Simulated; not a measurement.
# OH on Li(110): change of the work function, part 3 of 6

How does OH on the hollow site change the work function of Li(110) as the layer fills?

Plane-wave DFT, LDA, built-in PAW.

So far, work function, upper face (eV): step 2 (the clean slab) 3.30; step 3 (38 atoms, coverage 0.111 ML, cell 3x3) 2.95.

**4. The covered slab, k-mesh 6×6×1, coverage 0.25 ML**

System of this step: OH/Li(110). The cell holds 18 atoms: 16 Li, 1 O and 1 H. Its edges and angles: a = 6.045 Å, b = 6.045 Å, c = 27.019 Å, α = 90.0°, β = 90.0°, γ = 70.5°. Vacuum lies along c.

Another coverage, to see how the dipoles act on each other as their distance changes.

File input.yaml:

```yaml
crystal:
  lattice:
    - [4.9356053326, -3.49, 0.0]
    - [4.9356053326, 3.49, 0.0]
    - [0.0, 0.0, 27.0185684537]
  atoms:
    - { symbol: Li, position: [0.0, 0.0, 0.3331042507] }
    - { symbol: Li, position: [0.25, 0.25, 0.4244415349] }
    - { symbol: Li, position: [0.0, 0.0, 0.5112959567] }
    - { symbol: Li, position: [0.25, 0.25, 0.5945963086] }
    - { symbol: Li, position: [0.0, 0.5, 0.3331042507] }
    - { symbol: Li, position: [0.25, 0.75, 0.4244415349] }
    - { symbol: Li, position: [0.0, 0.5, 0.5112959567] }
    - { symbol: Li, position: [0.25, 0.75, 0.5945963086] }
    - { symbol: Li, position: [0.5, 0.0, 0.3331042507] }
    - { symbol: Li, position: [0.75, 0.25, 0.4244415349] }
    - { symbol: Li, position: [0.5, 0.0, 0.5112959567] }
    - { symbol: Li, position: [0.75, 0.25, 0.5945963086] }
    - { symbol: Li, position: [0.5, 0.5, 0.3331042507] }
    - { symbol: Li, position: [0.75, 0.75, 0.4244415349] }
    - { symbol: Li, position: [0.5, 0.5, 0.5112959567] }
    - { symbol: Li, position: [0.75, 0.75, 0.5945963086] }
    - { symbol: O, position: [0.42, 0.42, 0.6306243975] }
    - { symbol: H, position: [0.42, 0.42, 0.6668957493] }
kpoints:
  mp_grid: { grid: [6, 6, 1] }
hamiltonian:
  xc: lda
scf:
  occupations: { method: fermi_dirac, width: 0.1 }
  convergence: { dr2_threshold: 1.0e-08 }
efield:
  axis: 3
  dipole_correction: true
  ramp_position: 0.97
  ramp_width: 0.06
relax:
  f_tol: 0.02
  max_steps: 60
  constraints: [{ sites: [0, 1, 4, 5, 8, 9, 12, 13] }]
output:
  bader: true
  dos: { projected: true, e_range: [-8, 4] }
  write_potential: true
  write_density: true
  volumetric_format: npy
  elf: true
```

Command:

```sh
dft run input.yaml --threads 4 --pin off --max-ram 6144MiB --backend cpu --events-out ev --progress --plain --runs-dir out
```

Numbers of over 12 decimals in the logs are rounded to 6 here.

The log of the run:

```text
[...]
Crystal: 18 atoms, lattice volume = 930.804 Å³
Basis set: ecut = 420 eV, 18185 PW (Γ)
Bands: 46, of which v1, the nominal top of the filled ones, is band 28 counted from 1 (27 counted from 0)
Symmetry: 2 space group operations
[...]
k-points: 13 of 36 (time reversal used)
[...]
SCF iter   1: F=—  HF=-3796.609178 eV  |F-HF|=—  |Δ(HF+E_count)|=         —  Δρ=3.11e-3  dr2=1.66e-1  ethr=1.77e-3  p=0.091 e·Å  D=1.76e-2 V/Å  ΔV_dip=-0.48 eV  dr2_dipole=5.49e-2  V_vac-E_F(+/−)=2.77/3.25 eV  ⟨swp⟩=12.5  Hψ=3868  notcnv=0  defer=18
[...]
SCF iter   8: F=-3796.530785 eV  HF=-3796.530785 eV  |F-HF|=2.33e-9  |Δ(HF+E_count)|=   3.14e-8  Δρ=5.06e-7  dr2=6.48e-9  ethr=1.82e-11  p=0.121 e·Å  D=2.36e-2 V/Å  ΔV_dip=-0.64 eV  dr2_dipole=1.77e-11  V_vac-E_F(+/−)=2.74/3.38 eV  ⟨swp⟩=16.8  Hψ=3571  notcnv=0
SCF 1 converged in 8 iterations: F = -3796.530785 eV  dr2 = 6.48e-9
[...]
relax step   1: F+E_penalty+E_count = -3796.53078507 eV  Δ(F+E_penalty+E_count) = +0.000e0 eV  max|allowed force component| = 7.273e-1 eV/Å  Δτ_max = 0.0000 Å  (8 SCF iters, accepted)
[...]
SCF iter   8: F=-3796.921963 eV  HF=-3796.921963 eV  |F-HF|=3.05e-9  |Δ(HF+E_count)|=   7.51e-8  Δρ=6.98e-7  dr2=6.08e-9  ethr=1.82e-11  p=0.143 e·Å  D=2.78e-2 V/Å  ΔV_dip=-0.75 eV  dr2_dipole=1.14e-10  V_vac-E_F(+/−)=2.63/3.38 eV  ⟨swp⟩=14.6  Hψ=3624  notcnv=0
SCF 2 converged in 8 iterations: F = -3796.921963 eV  dr2 = 6.08e-9
relax step   2: F+E_penalty+E_count = -3796.92196300 eV  Δ(F+E_penalty+E_count) = -3.912e-1 eV  max|allowed force component| = 6.060e-1 eV/Å  Δτ_max = 0.1943 Å  (8 SCF iters, accepted)
[...]
SCF iter   8: F=-3797.005832 eV  HF=-3797.005832 eV  |F-HF|=2.27e-10  |Δ(HF+E_count)|=   8.03e-9  Δρ=4.94e-7  dr2=2.82e-9  ethr=1.82e-11  p=0.160 e·Å  D=3.12e-2 V/Å  ΔV_dip=-0.84 eV  dr2_dipole=2.76e-10  V_vac-E_F(+/−)=2.54/3.38 eV  ⟨swp⟩=13.9  Hψ=3068  notcnv=0
SCF 3 converged in 8 iterations: F = -3797.005832 eV  dr2 = 2.82e-9
[...]
relax step   3: F+E_penalty+E_count = -3797.00583191 eV  Δ(F+E_penalty+E_count) = -8.387e-2 eV  max|allowed force component| = 3.156e-1 eV/Å  Δτ_max = 0.1711 Å  (8 SCF iters, accepted)
[...]
relax step   4: F+E_penalty+E_count = -3797.03963299 eV  Δ(F+E_penalty+E_count) = -3.380e-2 eV  max|allowed force component| = 1.388e-1 eV/Å  Δτ_max = 0.1169 Å  (8 SCF iters, accepted)
[...]
relax step   5: F+E_penalty+E_count = -3797.04472591 eV  Δ(F+E_penalty+E_count) = -5.093e-3 eV  max|allowed force component| = 1.668e-2 eV/Å  Δτ_max = 0.0665 Å  (8 SCF iters, accepted)
[...]
relax step   6: F+E_penalty+E_count = -3797.04638735 eV  Δ(F+E_penalty+E_count) = -1.661e-3 eV  max|allowed force component| = 3.700e-2 eV/Å  Δτ_max = 0.0987 Å  (8 SCF iters, accepted)
[...]
relax step   7: F+E_penalty+E_count = -3797.04696568 eV  Δ(F+E_penalty+E_count) = -5.783e-4 eV  max|allowed force component| = 1.699e-2 eV/Å  Δτ_max = 0.0276 Å  (7 SCF iters, accepted)
[...]
relax step   8: F+E_penalty+E_count = -3797.04743389 eV  Δ(F+E_penalty+E_count) = -4.682e-4 eV  max|allowed force component| = 1.596e-2 eV/Å  Δτ_max = 0.0489 Å  (8 SCF iters, accepted)
SCF iter   1: F=—  HF=-3797.048146 eV  |F-HF|=—  |Δ(HF+E_count)|=         —  Δρ=6.27e-4  dr2=2.21e-3  ethr=3.34e-5  p=0.160 e·Å  D=3.10e-2 V/Å  ΔV_dip=-0.84 eV  dr2_dipole=7.98e-6  V_vac-E_F(+/−)=2.54/3.38 eV  ⟨swp⟩=3.0  Hψ=1175  notcnv=0  defer=33
[...]
SCF iter   7: F=-3797.047516 eV  HF=-3797.047516 eV  |F-HF|=1.57e-10  |Δ(HF+E_count)|=   3.51e-9  Δρ=2.68e-7  dr2=9.80e-10  ethr=1.82e-11  p=0.159 e·Å  D=3.10e-2 V/Å  ΔV_dip=-0.84 eV  dr2_dipole=1.07e-11  V_vac-E_F(+/−)=2.54/3.38 eV  ⟨swp⟩=7.1  Hψ=2319  notcnv=0
SCF 9 converged in 7 iterations: F = -3797.047516 eV  dr2 = 9.80e-10
relax step   9: F+E_penalty+E_count = -3797.04751623 eV  Δ(F+E_penalty+E_count) = -8.234e-5 eV  max|allowed force component| = 1.407e-2 eV/Å  Δτ_max = 0.0215 Å  (7 SCF iters, accepted)
[...]
SCF converged after 7 iterations
Free energy (F): -3797.047516 eV
[...]
Internal energy: -3796.764650 eV  (E = F + TS)
E sigma→0 (E₀):  -3796.906083 eV
Entropy (-TS):   -0.282866 eV (-15.715 meV/atom)
Fermi energy:    -1.396595 eV
Dipole field:    D = 0.031002 V/Å  (p = 0.159471 e·Å, saw-weighted, corrected)
Work function:   Φ+ = 2.5425 eV   Φ− = 3.3802 eV
[...]
--- Forces (eV/Å), atoms counted from 1 ---
  atom   1  Li     0.00405486     0.00000000     0.12414729
  atom   2  Li    -0.00752359     0.00000000    -0.23550266
  atom   3  Li    -0.00160372     0.00000000     0.00214246
  atom   4  Li    -0.00058905     0.00000000     0.00056815
  atom   5  Li    -0.00423632    -0.00106972     0.14650703
  atom   6  Li     0.00199775     0.06530560    -0.09933921
  atom   7  Li    -0.00291605     0.00177873    -0.00152041
  atom   8  Li     0.00063992     0.00043203     0.00001008
  atom   9  Li    -0.00423632     0.00106972     0.14650703
  atom  10  Li     0.00199775    -0.06530560    -0.09933921
  atom  11  Li    -0.00291605    -0.00177873    -0.00152041
  atom  12  Li     0.00063992    -0.00043203     0.00001008
  atom  13  Li     0.00394855     0.00000000     0.16736397
  atom  14  Li     0.01008767     0.00000000    -0.14624743
  atom  15  Li     0.00205441     0.00000000    -0.00595969
  atom  16  Li     0.00074670     0.00000000    -0.00017176
  atom  17  O     -0.00243327     0.00000000     0.01406698
  atom  18  H      0.00029076     0.00000000    -0.01216271
  max |Σ_I F_I| component: 4.40e-4 eV/Å
--- Band table (eV; the first three rows and the last of 13) ---
  k-point 0: bands = [... 24 lower, -1.4221, -1.4002, -1.3229, -1.3080, -1.1157, -1.1014, -0.9908, -0.9479, ... 14 higher]
  k-point 1: bands = [... 24 lower, -1.7227, -1.5870, -1.5096, -1.1678, -1.0984, -0.9053, -0.8832, -0.8056, ... 14 higher]
  k-point 2: bands = [... 24 lower, -2.4169, -1.6422, -1.4263, -1.3245, -1.1799, -1.0270, -0.6032, -0.4608, ... 14 higher]
  k-point 12: bands = [... 24 lower, -2.3555, -2.3356, -1.7489, -1.7280, -1.6764, -1.4566, -0.6194, -0.6095, ... 14 higher]
--- Relaxed structure (9 steps of the walk, 9 accepted, 0 SCFs on fresh bases) ---
  F+E_penalty+E_count = -3797.04751623 eV   max|allowed force component| = 1.407e-2 eV/Å
  atoms:
    - { symbol: Li, position: [0.0, 0.0, 0.3331042507] }
    - { symbol: Li, position: [0.25, 0.25, 0.424442] }
    - { symbol: Li, position: [0.00726315, 0.00726315, 0.520247] }
    - { symbol: Li, position: [0.241524, 0.241524, 0.602102] }
    - { symbol: Li, position: [0.0, 0.5, 0.3331042507] }
    - { symbol: Li, position: [0.25, 0.75, 0.424442] }
    - { symbol: Li, position: [0.015728, 0.494288, 0.508433] }
    - { symbol: Li, position: [0.272818, 0.684373, 0.604148] }
    - { symbol: Li, position: [0.5, 0.0, 0.3331042507] }
    - { symbol: Li, position: [0.75, 0.25, 0.424442] }
    - { symbol: Li, position: [0.494288, 0.015728, 0.508433] }
    - { symbol: Li, position: [0.684373, 0.272818, 0.604148] }
    - { symbol: Li, position: [0.5, 0.5, 0.3331042507] }
    - { symbol: Li, position: [0.75, 0.75, 0.424442] }
    - { symbol: Li, position: [0.513463, 0.513463, 0.508058] }
    - { symbol: Li, position: [0.752853, 0.752853, 0.586051] }
    - { symbol: O, position: [0.403293, 0.403293, 0.634587] }
    - { symbol: H, position: [0.401851, 0.401851, 0.670553] }
--- Bader charges: 18 sites ---
  site symbol  charge [e]  shift [e] shared [e]
     0     Li      0.7149     0.0047    -0.0760
     1     Li      0.7507     0.0010     0.0346
     2     Li      0.7676     0.0007     0.3367
     3     Li      0.7297     0.0007     0.5177
     4     Li      0.7144     0.0039    -0.0499
     5     Li      0.7574     0.0010     0.0624
     6     Li      0.7389     0.0010     0.0112
     7     Li      0.6495     0.0007     0.3912
     8     Li      0.7144     0.0039    -0.0499
     9     Li      0.7574     0.0010     0.0624
    10     Li      0.7389     0.0010     0.0112
    11     Li      0.6495     0.0007     0.3912
    12     Li      0.7143     0.0032    -0.0354
    13     Li      0.7545     0.0011     0.0459
    14     Li      0.7404     0.0009    -0.0625
    15     Li      0.6654     0.0009    -0.5297
    16      O     -1.6016     0.0001    -1.6031
    17      H      0.5549     0.0019     0.5419
  maxima off the nuclei: 8, with 10.5112 electrons
[...]
charge, to which what the maxima have on the atom's side is counted
  estimated error of the sums over rays = 6.6e-4 e
```

Run time: 8.5 min. Hardware: 4 threads of Arm Neoverse N1, shared host; peak memory 1.5 GiB; 29 min of CPU time.

The steps of the relaxation:

| step | energy less that of the first step (eV) | largest force component (eV/Å) |
| --- | --- | --- |
| 1 | 0.0000 | 0.7273 |
| 2 | -0.3912 | 0.6060 |
| 3 | -0.4750 | 0.3156 |
| 4 | -0.5088 | 0.1388 |
| 5 | -0.5139 | 0.0167 |
| 6 | -0.5156 | 0.0370 |
| 7 | -0.5162 | 0.0170 |
| 8 | -0.5166 | 0.0160 |
| 9 | -0.5167 | 0.0141 |

The run keeps the 2 symmetry operations that it works with, so distortions that break them were not tested.

The atoms that moved most (Å):

| atom | dx | dy | dz | length |
| --- | --- | --- | --- | --- |
| Li8 | -0.211 | -0.309 | 0.258 | 0.454 |
| Li12 | -0.211 | 0.309 | 0.258 | 0.454 |
| Li3 | 0.072 | 0.000 | 0.242 | 0.252 |
| Li16 | 0.028 | 0.000 | -0.231 | 0.233 |
| Li4 | -0.084 | 0.000 | 0.203 | 0.219 |
| H18 | -0.179 | 0.000 | 0.099 | 0.205 |
| O17 | -0.165 | 0.000 | 0.107 | 0.197 |
| Li15 | 0.133 | 0.000 | -0.087 | 0.159 |

Final coordinates:

```cif
data_structure
_symmetry_space_group_name_H-M 'P 1'
_symmetry_Int_Tables_number 1
_cell_length_a 6.0449
_cell_length_b 6.0449
_cell_length_c 27.0186
_cell_angle_alpha 90.000
_cell_angle_beta 90.000
_cell_angle_gamma 70.529
_cell_volume 930.80
loop_
_atom_site_label
_atom_site_type_symbol
_atom_site_fract_x
_atom_site_fract_y
_atom_site_fract_z
_atom_site_occupancy
Li1 Li 0.00000 0.00000 0.33310 1
Li2 Li 0.25000 0.25000 0.42444 1
Li3 Li 0.00726 0.00726 0.52025 1
Li4 Li 0.24152 0.24152 0.60210 1
Li5 Li 0.00000 0.50000 0.33310 1
Li6 Li 0.25000 0.75000 0.42444 1
Li7 Li 0.01573 0.49429 0.50843 1
Li8 Li 0.27282 0.68437 0.60415 1
Li9 Li 0.50000 0.00000 0.33310 1
Li10 Li 0.75000 0.25000 0.42444 1
Li11 Li 0.49429 0.01573 0.50843 1
Li12 Li 0.68437 0.27282 0.60415 1
Li13 Li 0.50000 0.50000 0.33310 1
Li14 Li 0.75000 0.75000 0.42444 1
Li15 Li 0.51346 0.51346 0.50806 1
Li16 Li 0.75285 0.75285 0.58605 1
O17 O 0.40329 0.40329 0.63459 1
H18 H 0.40185 0.40185 0.67055 1
```

This step gave:

```
energy at zero smearing        : -3796.9061 eV
work function, upper face      : 2.543 eV
work function, lower face      : 3.380 eV
dipole along the normal        : 0.1595 e·Å
step between the vacuum levels : -0.8376 eV
```

The density of states has structure finer than the step of the table below, so its rows give means over 0.5 eV, whole bins alone (the curve runs from -8 to 1.98 eV). Peaks (eV: height): -4.90: 72.6, -0.09: 25.3, 0.60: 18.6.

Density of states against energy, zero at the Fermi level; means over each step:

energy (eV), density of states (states/eV a cell) and a bar:
```
     -5.5        0.0 
     -5.0        7.1 #######################
     -4.5        0.0 
     -4.0        0.0 
     -3.5        0.0 
     -3.0        1.9 ######
     -2.5        3.4 ###########
     -2.0        3.8 ############
     -1.5        4.7 ################
     -1.0        6.1 ####################
     -0.5        5.8 ###################
      0.0        8.8 #############################
      0.5        9.1 ##############################
      1.0        8.9 #############################
      1.5        7.3 ########################
```

Projected DOS per atom over height of the atomic layer and energy from the Fermi level. Layers: Li4 Li4 Li4 Li2 Li2 O H from below.

Ten even steps from '_' (0.0 states/eV) to '@' (7.7 states/eV), each cell a mean:
```
______________
______________
______________
______________
______________
______________
______________
______________
______________
______________
______________
______________
______________
______________
______________
__________@@__
______________
______________
______________
______________
______________
______________
```
Columns: height of the atomic layer (Å) from 9 to 18.1 (not evenly spaced); rows upwards: energy from the Fermi level (eV) from -7.96 to 1.95.

Electrostatic potential energy in the ca plane at fractional y = 0.402, with atoms of O and H within 0.2 Å of it. With pseudopotentials it is smooth inside the atoms' cores, unlike the true potential.

Values in eV, 9 rows by 16 columns, each cell a mean:
```
 -6  -1   1   1  -1  -4   1   1   1   1   1   1   1   1   1   1
  0   1   0   0   1   1   1   0   0   1   1   1   1   1   1   1
 -1   0  -2  -2   0  -1   0  -4  -2   1   1   1   1   1   1   1
 -9  -2  -1  -1  -3  -7  -1  -4  -2   1   1   1   1   1   1   1
-11  -2   1   1  -2  -6   0  -1 -12  -8  -1   1   1   1   1   1
 -2   0   1   1   1   0   1  -1 -15 -14  -2   1   1   1   1   1
  0   1  -2  -2   1   1   1  -2  -4  -1   0   1   1   1   1   1
 -4  -1  -2  -2  -2  -5   0  -2  -1   1   1   1   1   1   1   1
-13  -2   0   0  -5 -12   0   0   0   1   1   1   1   1   1   1
```
Columns run along c (16.0 Å, from fractional 0.32 to 0.92 of the cell; values clipped at the 3rd and 97th percentile), rows up along a (6.0 Å). Atoms in or near the plane, at fractional coordinates: O at (0.63, 0.40), H at (0.67, 0.40).

ELF in the ca plane at fractional y = 0.402, with atoms of O and H within 0.2 Å of it. It is the smooth field of the valence electrons, not physical close to the nuclei.

Ten even steps from '0' (0.00) to '9' (0.97), each cell a mean:
```
00014666666510001578887642100000000000000000
21246655566642124678887643110000000000000000
66676543246665556788765421100000000000000000
77776520014665556775211000000000000000000000
43456410013542235662000000000000000000000000
00024420013420002541000121000000000000000000
01003542245400100330003664210000000000000000
13103555566410100320147876652000000000000000
00014566667520002320268668996200000000000000
21246655567754334420267559997200000000000000
66666543246776666530168877885100000000000000
77776520014676666630036875431000000000000000
43466410013553234541002442100000000000000000
00024420013410001452000111000000000000000000
01003542235301310365210000000000000000000000
13103555566401310477654210000000000000000000
```
Columns run along c (16.0 Å, from fractional 0.32 to 0.92 of the cell), rows up along a (6.0 Å). Atoms in or near the plane, at fractional coordinates: O at (0.63, 0.40), H at (0.67, 0.40).

Valence density in the ca plane at fractional y = 0.402, with atoms of O and H within 0.2 Å of it. It is the smooth field of the valence electrons, not physical close to the nuclei.

Values in e/Å³, 9 rows by 16 columns, each cell a mean:
```
0.1 0.1 0.1 0.1 0.1 0.1 0.0 0.0 0.0 0.0 0.0 0.0 0.0 0.0 0.0 0.0
0.1 0.1 0.1 0.1 0.1 0.1 0.0 0.0 0.0 0.0 0.0 0.0 0.0 0.0 0.0 0.0
0.1 0.1 0.1 0.1 0.1 0.1 0.1 0.0 0.0 0.0 0.0 0.0 0.0 0.0 0.0 0.0
0.1 0.1 0.1 0.1 0.1 0.0 0.1 0.2 0.1 0.0 0.0 0.0 0.0 0.0 0.0 0.0
0.1 0.1 0.1 0.1 0.1 0.0 0.2 2.5 0.9 0.0 0.0 0.0 0.0 0.0 0.0 0.0
0.1 0.1 0.1 0.1 0.1 0.0 0.3 4.2 1.6 0.1 0.0 0.0 0.0 0.0 0.0 0.0
0.1 0.1 0.1 0.1 0.1 0.0 0.1 0.7 0.2 0.0 0.0 0.0 0.0 0.0 0.0 0.0
0.1 0.1 0.1 0.1 0.1 0.1 0.1 0.1 0.0 0.0 0.0 0.0 0.0 0.0 0.0 0.0
0.1 0.1 0.1 0.1 0.4 0.1 0.0 0.0 0.0 0.0 0.0 0.0 0.0 0.0 0.0 0.0
```
Columns run along c (16.0 Å, from fractional 0.36 to 0.95 of the cell), rows up along a (6.0 Å). Atoms in or near the plane, at fractional coordinates: O at (0.63, 0.40), H at (0.67, 0.40).

The relaxation took 9 steps and lowered the energy by 0.52 eV; the largest force on the free atoms ends at 0.014 eV/Å.

By hand: a sheet of dipoles makes a step −p/(ε₀A) in the electron's potential. With e/ε₀ = 180.95 V·Å, p = 0.1595 e·Å and A = 34.45 Å², that is −180.95 × (0.1595) / 34.45 = -0.838 eV, and the two vacuum levels of the run differ by -0.838 eV.

The covered face has 2.54 eV, -0.76 eV against the clean one; the bare back face has moved by -0.01 eV, a measure of how thin the slab is.

[end of part 3 of 6]

[Logs are printed without paths, hosts, clocks, repeated set-up lines and the standing remarks that a program may print on its own settings, such as how far it seeks lower states.]

[Hosts, paths, dates, database ids (printed as entryN), source tags and the programs' standing remarks are cut or masked in the printed files.]

[Maps of the electrostatic potential energy from the program leave out the sawtooth potential of an applied field or a dipole correction, so their vacuum need not be flat; planar profiles and work functions include it.]

[The density of states shown here was stored with 400 of the rows of the run's finer table, so its peaks can read low, often by over a quarter, or be missed, and its means over a window can be off by a tenth or more.]
